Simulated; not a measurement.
# Magnetic state of free-standing triangular Fe monolayer from several starts

Wanted: the moments of free-standing triangular Fe monolayer and the energy of each order that was tried.

Program: an electronic-structure code. Level of theory: PBE; plane-wave spin-polarised DFT, collinear, PAW, relaxation of atoms; PAW set soft_1. Results are calculated unless marked as measured.

Most raw output is cut from this account.

In doubt: warnings of the run leave room for a lower electronic state (step 5), so energies may not be the lowest and differences between runs may mislead.

**1. Set-up**

The cell holds 1 atom: 1 Fe. Its edges and angles: a = 2.671 Å, b = 2.671 Å, c = 14.000 Å, α = 90.0°, β = 90.0°, γ = 120.0°. model lattice. Vacuum lies along c.

**2. A first, coarse relaxation**

File input.yaml:

```yaml
crystal:
  lattice:
    - [2.671, 0.0, 0.0]
    - [-1.3355, 2.313154, 0.0]
    - [0.0, 0.0, 14.0]
  atoms:
    - { symbol: Fe, position: [0.0, 0.0, 0.5], spin: 2.8 }
magnetization:
  spin_polarized: true
kpoints:
  mp_grid: { grid: [12, 12, 1] }
hamiltonian:
  xc: pbe
  pseudopotentials: { kind: paw, paw: { folder: soft_1 } }
scf:
  occupations: { method: fermi_dirac, width: 0.05 }
  lower_state_search: "off"
relax:
  adjacent_minimum: "off"
  f_tol: 0.05
  max_steps: 40
```

On the command line:

```sh
> dft run input.yaml --threads 4 --pin off --max-ram 8192MiB --backend cpu --events-out ev --progress --plain --runs-dir out
```

The job ended after 1.1 s (4 threads of Arm Neoverse V1, shared host; peak memory 0.32 GiB).

The forces vanish from the start, and no atom moves.

**3. Relaxation**

input.yaml, the sections that differ from step 2:

```yaml
crystal:
  lattice:
    - [2.67100008, 0.0, 0.0]
    - [-1.33550004, 2.31315393, 0.0]
    - [0.0, 0.0, 14.0]
  atoms:
    - { symbol: Fe, position: [0.0, 0.0, 0.5], spin: 2.8 }
kpoints:
  mp_grid: { grid: [16, 16, 1] }
relax:
  adjacent_minimum: "off"
  f_tol: 0.01
  max_steps: 60
# magnetization, hamiltonian, scf: as in step 2
```

Elapsed: 1.7 s, on 4 threads; peak memory 0.35 GiB; 5.9 s of CPU time.

The forces vanish from the start, and no atom moves.

**4. Order 1, typed as ferro +**

A self-consistent run from these starting moments shows which magnetic state they lead to.

All moments start parallel, the simplest order.

input.yaml, the sections that differ from step 3:

```yaml
scf:
  occupations: { method: fermi_dirac, width: 0.05 }
checkpoint:
  write: ground.run
  compress: false
  write_wavefunctions: false
  write_every: 100000
# crystal, magnetization, kpoints, hamiltonian: as in step 3
# relax: removed
```

Elapsed: 1.3 s, on 4 threads; peak memory 0.34 GiB; 4.1 s of CPU time.

Site moment by atom:

```csv
atom,site moment (μB)
Fe1,2.98
```

The run ends ferromagnetic, with moments up to 2.98 μB.

**5. Start 2: antiferro q=(0,1/2,0) +−**

Wavevectors q are in fractions of the reciprocal vectors of the first cell as typed.

Opposed moments come next; the k mesh has the same density, so that energies compare.

This order needs a doubled cell of 2 atoms.

input.yaml, the sections that differ from step 4:

```yaml
crystal:
  lattice:
    - [2.67100008, 0.0, 0.0]
    - [-2.67100008, 4.62630786, 0.0]
    - [0.0, 0.0, 14.0]
  atoms:
    - { symbol: Fe, position: [0.0, 0.0, 0.5], spin: 2.8 }
    - { symbol: Fe, position: [0.0, 0.5, 0.5], spin: -2.8 }
kpoints:
  mp_grid: { grid: [16, 8, 1] }
# magnetization, hamiltonian, scf, checkpoint: as in step 4
```

Elapsed: 16 s, on 4 threads; peak memory 0.92 GiB.

Site moment by atom:

```csv
atom,site moment (μB)
Fe1,2.96
Fe2,-2.96
```

The run ends antiferromagnetic, with moments up to 2.96 μB, 172 meV an atom above the first run in free energy.

**6. The states side by side**

Lowest of the starts tried; no proof of the ground state. Ranking, by row:

```csv
typed order,final state,order kept,energy over the lowest (meV an atom),energy (meV a magnetic atom),largest moment (μB),net moment (μB a cell),atoms
ferro +,ferromagnetic,yes,0,0,2.984,2.992,1
"antiferro q=(0,1/2,0) +-",antiferromagnetic,yes,171.6,171.6,2.958,0,2
```

**7. What came out**

```yaml
lowest_state_found: ferromagnetic (typed ferro +)
largest_site_moment_in_that_state: 2.98 μB
net_moment_a_cell_in_that_state: 2.99 μB
next_state: antiferromagnetic, 172 meV a magnetic atom higher
```

Of the runs that finished, the ferromagnetic state from the start «ferro +» lies lowest, with moments up to 2.98 μB, 172 meV a magnetic atom below the next, an antiferromagnetic state. The moments on Fe change by no more than 1 % between the orders, so they keep their size.

**Limits.** Only free energies at a smearing of 0.05 eV are compared; with states at the Fermi level the differences shift at zero width. Only 2 distinct end states were reached, which is no proof of the ground state: further patterns and wavevectors are not in the ranking.

[Logs and program files are shortened in this print: banners, set-up blocks, solver, clock and traceback lines can be left out without a mark of their own.]

[Logs are printed without paths, hosts, clocks, repeated set-up lines and the standing remarks that a program may print on its own settings, such as how far it seeks lower states.]

[Hosts, paths, dates, database ids (printed as entryN), source tags and the programs' standing remarks are cut or masked in the printed files.]

[Where a cell is said to come from a database of computed structures, the database is the Materials Project.]
